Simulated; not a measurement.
# From PBE to G0W0: Te2Mo (2H monolayer), part 2 of 2

Wanted: the fundamental gap of Te2Mo (2H monolayer) with a many-body correction, and what it costs.

PBE, then G0W0 on it, plane waves, PAW. Known limits of the many-body steps: not at the basis limit; coarse mesh for a sheet; no spin-orbit coupling.

So far. Step 3 (Bands along the symmetry lines): The gap is direct, at (0.333, 0.333, 0.000).

### Step 4. The quasiparticle correction

G0W0 replaces the xc potential by the self-energy, built once from these orbitals. Only a window of levels is corrected, while the sums run over the empty bands that the input names.

This step: G0W0 on PBE, plane waves, PAW.

Input file input.yaml:

```yaml
crystal:
  lattice:
    - [3.5551949043, 0.0, 0.0]
    - [-1.7775974521, 3.0788891025, 0.0]
    - [0.0, 0.0, 30.4]
  atoms:
    - { symbol: Mo, position: [0.3333333333, 0.6666666667, 0.5] }
    - { symbol: Te, position: [0.6666666667, 0.3333333333, 0.5594649961] }
    - { symbol: Te, position: [0.6666666667, 0.3333333333, 0.4405350039] }
  periodic: [true, true, false]
kpoints:
  mp_grid: { grid: [9, 9, 1] }
hamiltonian:
  xc: pbe
  pseudopotentials: { kind: paw, paw: { folder: "./paw" } }
scf:
  occupations: { method: fixed }
  convergence: { dr2_threshold: 1.0e-10 }
gw:
  n_empty_bands: 871
  ecut_chi: 110.0
  qp_bands: [v2, c2]
  qp_kpoints: band_edges
  screening: { model: contour_deformation }
```

Launch:

```sh
$ dft run input.yaml --threads 3 --pin off --max-ram 92160MiB --backend cuda --events-out ev --progress --plain --runs-dir out --devices 1 --max-vram 13GiB
```

Numbers of over 12 decimals in the logs are rounded to 6 here.

What it wrote:

```text
GPUs: using 1 of 1 available (devices: 1).
[...]
GPU FFT provider: cuFFT
GPU libraries: cuBLAS 13.8.2, cuFFT 12.4.0, cuSOLVER 12.3.4
Crystal: 3 atoms, lattice volume = 332.760 Å³
Basis set: ecut = 420 eV, 6407 PW (Γ)
Bands: 28, of which v1, the nominal top of the filled ones, is band 23 counted from 1 (22 counted from 0)
Symmetry: 12 space group operations
[...]
k-points: 12 of 81 (time reversal used)
[...]
GPU buffer pool allocated for 124416 grid points (all kernels)
[...]
SCF iter   1: F=—  HF=-18917.618155 eV  |F-HF|=—  |Δ(HF+E_count)|=         —  Δρ=2.40e-2  dr2=2.65e0  ethr=3.10e-3  ⟨swp⟩=7.3  Hψ=1737  notcnv=0  defer=34
[...]
SCF iter  11: F=-18916.956360 eV  HF=-18916.956360 eV  |F-HF|=1.16e-10  |Δ(HF+E_count)|=  1.09e-11  Δρ=9.50e-8  dr2=2.48e-11  ethr=1.00e-12  ⟨swp⟩=20.1  Hψ=2786  notcnv=0
SCF 1 converged in 11 iterations: F = -18916.956360 eV  dr2 = 2.48e-11
[...]
NSCF: frozen V_eff on 12 k-points, pencils in batches of 32, up to order 112
the band table was solved once the SCF had ended and its energy, with any forces and stress, was formed, with the checks that follow a solve (2152 applications of the Hamiltonian). They found nothing against the state; the energy, forces and stress were not computed again (output.eigenvalues in the input reference)
[...]
G₀W₀ screening: q 1/12
[... further progress lines ...]
[...]
SCF converged after 11 iterations
Free energy (F): -18916.956360 eV
[...]
Internal energy: -18916.956360 eV  (E = F + TS)
E sigma→0 (E₀):  -18916.956360 eV
Fermi energy:    -4.868843 eV
[...]
--- Band table (eV; the first three rows and the last of 12) ---
  k-point 0: bands = [... 19 lower, -6.5066, -5.7402, -5.7402, -5.3187, -1.8281 (-1.8281°), -1.8281 (-1.8281°), -1.5576, -1.5576, ... 1 higher]
  k-point 1: bands = [... 19 lower, -6.3713, -5.9542, -5.6290, -5.3419, -2.4182, -2.3878, -1.8978, -1.6919, ... 1 higher]
  k-point 2: bands = [... 19 lower, -6.4161, -6.0075, -5.8920, -5.5504, -3.2746, -2.7392, -2.5721, -1.4512, ... 1 higher]
  k-point 11: bands = [... 19 lower, -7.7804, -7.7745, -6.5916, -4.8688, -3.7915, -2.9885, -2.3715, -0.8655, ... 1 higher]
  ° read free of the cell's end (the report's vacuum.weakly_bound_levels)
--- G₀W₀: contour deformation, 7 samples at zero and on the imaginary axis and 3 off it, 81 q-points, 871 empty bands' worth ---
  eigenvalues of the whole cell's RPA ε∞ on this k-mesh (on a slab, of 1 + 4πα/V) = 1.1994, 5.1490, 5.1490; static W/v taken at q = 0 is 0.402270
  gw.qp_kpoints: band_edges: 11 of 12 stored k-points solved, in 1 pass; an edge of the gap read off the rows below is read off those points alone
    valence top: of the k-points left out ik 2 came nearest to being solved in a further pass, in band 23 (counted from 1, as in the quasiparticle table): it holds the edge there only if its correction is more favourable than any solved in that band by at least 0.682 eV; those differ by 0.330 eV
    conduction bottom: of the k-points left out ik 2 came nearest to being solved in a further pass, in band 24 (counted from 1, as in the quasiparticle table): it holds the edge there only if its correction is more favourable than any solved in that band by at least 0.323 eV; those differ by 0.222 eV
    ik  band        ε_KS         Σx   Σc(E_QP)       V_xc       Z   E_QP_lin       E_QP  E_QP is
     0    22     -5.7402   -19.6409     0.7778   -18.7591  0.6948    -5.8445    -5.8442  root
     0    23     -5.3187   -17.8434     0.6294   -17.0510  0.6847    -5.4828    -5.4818  root
     0    24     -1.8281   -12.5437    -3.9695   -16.7718  0.6876    -1.5638    -1.5695  root
     0    25     -1.8281   -12.5437    -3.9695   -16.7718  0.6876    -1.5638    -1.5695  root
     1    22     -5.6290   -17.3064     0.9701   -15.9778  0.7121    -5.9928    -5.9874  root
     1    23     -5.3419   -18.0488     0.6261   -17.2722  0.6841    -5.4934    -5.4925  root
     1    24     -2.4182   -12.8121    -3.8376   -16.9825  0.7069    -2.0801    -2.0854  root
     1    25     -2.3878   -12.3021    -3.9923   -16.5387  0.6756    -2.1378    -2.1437  root
     3    22     -5.8106   -17.7269     0.8811   -16.6845  0.6756    -5.9733    -5.9719  root
     3    23     -5.5519   -17.9933     0.9612   -16.7532  0.6971    -5.8343    -5.8308  root
     3    24     -3.3984   -13.6800    -3.9951   -18.0725  0.6821    -2.9933    -3.0010  root
     3    25     -3.1471   -14.3072    -3.8083   -18.4773  0.6839    -2.7787    -2.7853  root
     4    22     -5.6590   -16.7405     0.8196   -15.6507  0.6921    -5.9327    -5.9292  root
     4    23     -5.2318   -16.9277     0.8584   -15.6657  0.7167    -5.6420    -5.6353  root
     4    24     -3.4402   -15.6293    -3.9641   -20.0738  0.6741    -2.9487    -2.9598  root
     4    25     -3.1978   -14.6657    -4.3917   -19.5064  0.6648    -2.7368    -2.7488  root
     5    22     -5.5276   -16.3062     1.0968   -14.7161  0.7218    -6.0315    -6.0209  root
     5    23     -5.4435   -18.4428     0.6904   -17.6260  0.6807    -5.5705    -5.5698  root
     5    24     -3.0814   -12.5134    -3.7747   -16.5842  0.6953    -2.7809    -2.7853  root
     5    25     -2.8758   -13.3475    -3.8271   -17.5897  0.7108    -2.4533    -2.4608  root
     6    22     -5.8196   -16.3987     1.3006   -14.5830  0.7155    -6.3475    -6.3347  root
     6    23     -5.4649   -18.8267     0.7878   -17.9109  0.6800    -5.5936    -5.5929  root
     6    24     -3.5287   -13.0082    -3.6451   -16.9950  0.6962    -3.1822    -3.1871  root
     6    25     -3.0519   -14.0768    -4.0592   -18.5066  0.6775    -2.6736    -2.6814  root
     7    22     -6.2727   -17.1399     1.5524   -15.1308  0.6975    -6.7417    -6.7294  root
     7    23     -5.2466   -17.9267     0.6365   -17.0828  0.6925    -5.4555    -5.4539  root
     7    24     -3.4450   -14.0086    -3.8065   -18.2090  0.6853    -3.0440    -3.0512  root
     7    25     -3.2248   -15.2627    -4.3561   -20.0904  0.6646    -2.7401    -2.7531  root
     8    22     -6.3390   -16.1161     1.3455   -14.3331  0.6923    -6.7876    -6.7765  root
     8    23     -5.0995   -17.3634     0.4922   -16.6362  0.6982    -5.3364    -5.3344  root
     8    24     -3.4463   -15.6527    -4.0513   -20.1841  0.6700    -2.9548    -2.9663  root
     8    25     -3.0523   -14.9421    -4.4457   -19.8353  0.6610    -2.5912    -2.6048  root
     9    22     -6.0629   -16.8867     1.4662   -14.9277  0.7070    -6.5686    -6.5556  root
     9    23     -5.2738   -18.5051     0.5858   -17.7912  0.6824    -5.4025    -5.4018  root
     9    24     -3.5142   -13.2638    -3.6610   -17.2755  0.6926    -3.1584    -3.1637  root
     9    25     -3.1999   -15.5152    -4.4127   -20.4108  0.6623    -2.7029    -2.7169  root
    10    22     -6.4496   -17.7028     1.6784   -15.6018  0.6884    -6.8830    -6.8721  root
    10    23     -5.0583   -18.0346     0.2629   -17.6570  0.6856    -5.1734    -5.1730  root
    10    24     -3.5506   -15.3193    -3.9471   -19.7185  0.6733    -3.0888    -3.0984  root
    10    25     -2.8114   -14.5530    -4.4429   -19.4011  0.6587    -2.3928    -2.4062  root
    11    22     -6.5916   -18.2949     1.7711   -16.1484  0.6784    -6.9763    -6.9670  root
    11    23     -4.8688   -18.2106     0.0283   -18.1093  0.6845    -4.9421    -4.9419  root
    11    24     -3.7915   -15.3758    -3.7510   -19.5789  0.6783    -3.3310    -3.3393  root
    11    25     -2.9885   -12.8840    -3.8879   -17.1974  0.7043    -2.5549    -2.5629  root
```

It took 2.5 min on 1 × NVIDIA H100 80GB HBM3 (shared by 6 runs) with 3 threads of AMD EPYC 7R13 (Zen 3), shared host; peak memory 4.2 GiB; 3.6 min of CPU time.

Numbers from this step:

```
bands summed                                 : 894
plane waves in the screening matrix          : 777
q-points in the mesh                         : 81
G0W0 gap on the mesh                         : 1.603 eV
k of the valence top                         : 0.3333, 0.3333, 0
k of the conduction bottom                   : 0.3333, 0.3333, 0
starting gap on the mesh                     : 1.077 eV
Z at the valence top                         : 0.6845
Z at the conduction bottom                   : 0.6783
least direct G0W0 gap on the computed points : 1.603 eV
```

The gap on the mesh goes from 1.08 eV to 1.60 eV, a correction of +0.53 eV. Between the two edge states, bare exchange in place of the xc potential would open the gap by 4.30 eV, and correlation takes back 3.78 eV.

Limits: finite bands, cutoff and mesh; coarse mesh for a sheet; no spin-orbit coupling. v1 is the top filled band, c1 the lowest empty one. The levels before and after the correction (eV, zero at the valence-band top of each column):

|  | conduction bottom | valence top |
| --- | --- | --- |
| Kohn-Sham | 1.08 | 0.00 |
| G0W0 | 1.60 | 0.00 |

|  | level | occupation | energy (eV) |
| --- | --- | --- | --- |
| Kohn-Sham | (0.333 0.333 0) v2 | 2 | -1.723 |
| Kohn-Sham | (0.333 0.333 0) v1 | 2 | 0.000 |
| Kohn-Sham | (0.333 0.333 0) c1 | 0 | 1.077 |
| Kohn-Sham | (0.333 0.333 0) c2 | 0 | 1.880 |
| G0W0 | (0.333 0.333 0) v2 | 2 | -2.025 |
| G0W0 | (0.333 0.333 0) v1 | 2 | 0.000 |
| G0W0 | (0.333 0.333 0) c1 | 0 | 1.603 |
| G0W0 | (0.333 0.333 0) c2 | 0 | 2.379 |

The parts of the quasiparticle energy at the two band edges (eV; QP = start + Σx + Σc − Vxc):

| run | edge | start | Σx | Σc | Vxc | Z | QP |
| --- | --- | --- | --- | --- | --- | --- | --- |
| G0W0 | valence top | -4.87 | -18.21 | 0.03 | -18.11 | 0.68 | -4.94 |
| G0W0 | conduction bottom | -3.79 | -15.38 | -3.75 | -19.58 | 0.68 | -3.34 |

### Step 5. What spin-orbit coupling does to the gap

Spin-orbit coupling can split or shift the edges; a non-collinear run measures by how much.

This step: DFT, PBE with spin-orbit coupling, plane waves, PAW.

Input file input.yaml:

```yaml
crystal:
  lattice:
    - [3.5551949043, 0.0, 0.0]
    - [-1.7775974521, 3.0788891025, 0.0]
    - [0.0, 0.0, 30.4]
  atoms:
    - { symbol: Mo, position: [0.3333333333, 0.6666666667, 0.5] }
    - { symbol: Te, position: [0.6666666667, 0.3333333333, 0.5594649961] }
    - { symbol: Te, position: [0.6666666667, 0.3333333333, 0.4405350039] }
  periodic: [true, true, false]
kpoints:
  mp_grid: { grid: [9, 9, 1] }
  band_path:
    path:
      - [0, 0, 0]
      - [0.5, 0, 0]
      - [0.3333333333333, 0.3333333333333, 0]
      - [0, 0, 0]
    npoints: 10
hamiltonian:
  xc: pbe
  pseudopotentials: { kind: paw_fr, paw: { folder: "./paw" } }
scf:
  occupations: { method: fermi_dirac, width: 0.02 }
  n_extra_bands: 10
magnetization:
  noncollinear: true
  spin_orbit: true
output:
  eigenvalues: true
  forces: true
  stress: true
```

What it wrote:

```text
[...]
GPUs: using 1 of 1 available (devices: 1).
[...]
non-collinear run that drives no moment, with spin-orbit: no starting moment large enough to seed its density (crystal.atoms[].spin), no starting occupations that ask for one, no magnetisation constraint and no magnetic field, so the semilocal B_xc is pinned to zero
[...]
GPU FFT provider: cuFFT
GPU libraries: cuBLAS 13.8.2, cuFFT 12.4.0, cuSOLVER 12.3.4
Crystal: 3 atoms, lattice volume = 332.760 Å³
Basis set: ecut = 420 eV, 6407 PW (Γ), exchange–correlation on 48×48×432 points (8 copies of the dense FFT grid, shifted against one another)
Bands: 56, of which v1, the nominal top of the filled ones, is band 46 counted from 1 (45 counted from 0)
Symmetry: 12 space group operations + 12 with time reversal
[...]
k-points: 12 of 81 (time reversal used)
Projection manifold: j_resolved (fully-relativistic pseudo-atomic orbitals)
[...]
GPU buffer pool allocated for 124416 grid points (all kernels)
[...]
SCF iter   1: F=—  HF=-18924.212902 eV  |F-HF|=—  |Δ(HF+E_count)|=         —  Δρ=2.40e-2  dr2=2.67e0  dr2_m=0.00e0 (ungated)  ethr=3.10e-3  |M|=0.00e0 ∫|m|=0.00e0 μB  |m|>n=0.0e0 m-floor=0.0e0 τ_xc=0.0e0  β_m=0.30  ⟨swp⟩=18.5  Hψ=5050  notcnv=0
[...]
spin=Noncollinear: Resta preconditioning applied to the charge; magnetization (m_x, m_y, m_z) channels mix plain (no charge-response kernel on spin).
SCF iter   2: F=—  HF=-18923.729661 eV  |F-HF|=—  |Δ(HF+E_count)|=   4.83e-1  Δρ=1.02e-2  dr2=9.53e-1  dr2_m=0.00e0 (ungated)  ethr=3.10e-3  |M|=0.00e0 ∫|m|=0.00e0 μB  |m|>n=0.0e0 m-floor=0.0e0 τ_xc=0.0e0  β_m=0.33  ⟨swp⟩=3.4  Hψ=1377  notcnv=0  defer=36
[...]
SCF iter   9: F=-18923.546141 eV  HF=-18923.546141 eV  |F-HF|=1.35e-9  |Δ(HF+E_count)|=   3.89e-8  Δρ=1.19e-6  dr2=3.62e-9  dr2_m=0.00e0 (ungated)  ethr=2.17e-10  |M|=0.00e0 ∫|m|=0.00e0 μB  |m|>n=0.0e0 m-floor=0.0e0 τ_xc=0.0e0  ⟨swp⟩=22.8  Hψ=4242  notcnv=0
SCF 1 converged in 9 iterations: F = -18923.546141 eV  dr2 = 3.62e-9
[...]
SCF converged after 9 iterations
Magnetization: |M| = 0.0000 μB,  M = (+0.0000, +0.0000, +0.0000) μB
Absolute magnetization: 0.0000 μB (∫|m|)
  site 0: m = (+0.0000, +0.0000, +0.0000) μB, |m| = 0.0000 μB  (R = 1.13 Å)
  site 1: m = (+0.0000, +0.0000, +0.0000) μB, |m| = 0.0000 μB  (R = 1.13 Å)
  site 2: m = (+0.0000, +0.0000, +0.0000) μB, |m| = 0.0000 μB  (R = 1.13 Å)
Free energy (F): -18923.546141 eV
[...]
Internal energy: -18923.546141 eV  (E = F + TS)
E sigma→0 (E₀):  -18923.546141 eV
Fermi energy:    -4.266486 eV
[...]
--- Forces (eV/Å), atoms counted from 1 ---
  atom   1  Mo    -0.00000000     0.00000000     0.00000000
  atom   2  Te     0.00000000    -0.00000000     0.01393466
  atom   3  Te     0.00000000    -0.00000000    -0.01393466
  max |Σ_I F_I| component: 3.70e-17 eV/Å
--- 2D stress c σ (N/m, compression-positive) ---
        0.065700       0.000000       0.000000
       -0.000000       0.065700       0.000000
        0.000000       0.000000       0.000000
  P = ½ c Tr σ = 0.0657 N/m
--- Band table (eV; the first three rows and the last of 12) ---
  k-point 0: bands = [... 42 lower, -5.6038, -5.6038, -5.2610, -5.2610, -2.1511, -2.1511, -1.8444 (-1.8444°), -1.8444 (-1.8444°), ... 6 higher]
  k-point 1: bands = [... 42 lower, -5.5977, -5.5977, -5.2812, -5.2812, -2.4958, -2.4958, -2.4372, -2.4372, ... 6 higher]
  k-point 2: bands = [... 42 lower, -5.7838, -5.7838, -5.5022, -5.5022, -3.2690, -3.2690, -2.7510, -2.7510, ... 6 higher]
  k-point 11: bands = [... 42 lower, -6.5933, -6.5649, -4.9547, -4.7366, -3.7931, -3.7585, -3.0008, -2.9338, ... 6 higher]
  ° read free of the cell's end (the report's vacuum.weakly_bound_levels)
```

The job ended after 19 s (1 × NVIDIA H100 80GB HBM3 (shared by 6 runs) with 3 threads; peak memory 1.4 GiB).

This step gave:

```yaml
filled_bands: 46
gap: 0.9435 eV
valence_top_at: K
conduction_bottom_at: K
least_direct_gap: 0.9435 eV
cell_height: 30.40 Å
thickness_between_outer_atoms: 3.615 Å
ionisation_potential_top_face: 4.737 eV
electron_affinity_top_face: 3.793 eV
```

The gap stands −0.13 eV against PBE.

With spin-orbit coupling the PBE gap goes from 1.076 eV to 0.943 eV, a change of −0.132 eV, read at the same corners and edge points and on the mesh. Added to the G0W0 gap, 1.603 eV, it gives 1.471 eV.

### Step 6. What came out

* PBE gap: 1.08 eV, direct
* G0W0 gap on the mesh: 1.60 eV, from k = (0.333, 0.333, 0.000) to k = (0.333, 0.333, 0.000)
* with the spin-orbit change: 1.47 eV
* GW settings: 9×9×1 mesh, 871 empty bands, screening to 110 eV
* known limits: not at the basis limit; coarse mesh for a sheet

In words: The correction moves the gap on the mesh from 1.08 eV to 1.60 eV (+0.53 eV): the valence edge shifts by −0.07 eV and the conduction edge by +0.45 eV on the run's own scale; in a sheet such absolute shifts are far from their band limit. Z is 0.68 and 0.68 at the edges. The GW step took 2.5 min, about 7.0 times the 21 s of the PBE step. Bands and cutoff are finite, so the gap is not at the basis limit. The miss can reach some tenths of an eV and take either sign; the mesh is an error of its own. Against experiment, by G0W0@PBE with the spin-orbit change: the direct gap of 1.47 eV lies +0.12 eV from the measured 1.352 ± 0.003 eV (electronic, 4 K, encapsulated, 2019); the direct gap of 1.47 eV lies +0.30 eV from the measured 1.175 eV (exciton, 4 K, encapsulated, 2019); the gap of 1.47 eV lies −0.43 eV from the measured 1.9 eV (electronic, 9 K, on HOPG, 2023); the direct gap of 1.47 eV lies +0.37 eV from the measured 1.1 eV (exciton, 300 K, on SiO2/Si, 2016). An exciton line or allowed optical edge lies below the quasiparticle gap by the binding energy; a forbidden edge can push the onset above it. The computed sheet is free-standing; a substrate or cover screens it further and lowers both gap and binding, while the exciton line moves little. The calculation has static nuclei and no excitons; a measured gap holds zero-point and thermal motion, which mostly lowers it. The mesh in the plane is coarse for a sheet; gap and any exciton binding can still move on denser ones.

[Paths, hosts, dates, memory and timing lines, banners, echoed tables and standing remarks are left out of the program output.]

[Logs are printed without paths, hosts, clocks, repeated set-up lines and the standing remarks that a program may print on its own settings, such as how far it seeks lower states.]

[Runs of the session that timed out or met a known fault of the program may be left out.]

[Cells called generated may have been cut or substituted from an entry of the Crystallography Open Database or the Materials Project.]

[Hosts, paths, dates, database ids (printed as entryN), source tags and the programs' standing remarks are cut or masked in the printed files.]
